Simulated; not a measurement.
Some values are withheld and marked by numbers in brackets.

```
Al20Ru7 (Ru on 26 % of the Al sites, one arrangement): core-level shifts
1.0
     0.00000    5.97382    5.97382
     5.97382    0.00000    5.97382
     5.97382    5.97382    0.00000
Ru Al
7 20
Direct
  0.04404 0.02955 0.91515
  0.94639 0.35641 0.99671
  0.02905 0.64872 0.01708
  0.39545 0.97142 0.00072
  0.28910 0.37673 0.30713
  0.68127 0.00497 0.32561
  0.67868 0.65431 0.71734
  0.02882 0.02738 0.24249
  0.02066 0.99548 0.64719
  0.96613 0.35927 0.30844
  0.97549 0.35388 0.64961
  0.98763 0.69434 0.32613
  0.00110 0.65116 0.70624
  0.36260 0.02669 0.30106
  0.37629 0.97164 0.63758
  0.29615 0.32717 0.00320
  0.28589 0.27839 0.71541
  0.32681 0.69088 0.00403
  0.32569 0.67228 0.34912
  0.32688 0.64849 0.70060
  0.72638 0.96842 0.01069
  0.68902 0.98014 0.65039
  0.64513 0.32740 0.01167
  0.61832 0.32000 0.34713
  0.64056 0.31709 0.67592
  0.68442 0.66278 0.03414
  0.65206 0.68501 0.39922
# method: DFT, PBEsol, plane-wave PAW, default files, scalar-relativistic
# program: unnamed code
# settings of one run: cutoff 420 eV, 4×4×4 k-mesh, Fermi-Dirac occupations, smearing width 0.08 eV, photon energies (21.2, 100, 600, 1486.7, 8047.8) eV, gaussian fwhm 0.6 eV, lorentzian fwhm at zero 0.05 eV, lorentzian slope 0.05 eV per eV, sample temperature 77 K, light unpolarised, analyser angle 45 deg from the beam (unpolarised) or the polarisation (linear), emission gaussian fwhm 0.2 eV, DOS method Gaussian, spectral half width 0.05 eV, supercell matrix ([3, 0, 0], [0, 3, 0], [0, 0, 3]), paw, PAW set soft 2
# cost: 3 runs, 17 min in all on 4 threads of Arm Neoverse V1, shared host (the runs of this entry)
# spread of the Ru level over the listed sites: [1]
# spread of the Al level over the listed sites: 0.16 eV
# strongest listed peak within 13 eV of the zero, at 1486.7 eV: 2.1 eV binding, mostly Ru 4d
# strongest listed peak within 13 eV of the zero, at 21.2 eV: 2.1 eV binding, mostly Ru 4d
# Ru 4d centre of the filled part: -2.42 eV (7.6 states an atom)
```

**Question.** What are the withheld values?

[1] spread of the Ru level over the listed sites (Al20Ru7): 0.30 eV. Over the listed sites the core levels spread as follows: Ru 0.30 eV and Al 0.16 eV.

[Logs are printed without paths, hosts, clocks, repeated set-up lines and the standing remarks that a program may print on its own settings, such as how far it seeks lower states.]

[Hosts, paths, dates, database ids (printed as entryN), source tags and the programs' standing remarks are cut or masked in the printed files.]

[Maps of the electrostatic potential energy from the program leave out the sawtooth potential of an applied field or a dipole correction, so their vacuum need not be flat; work functions include it.]
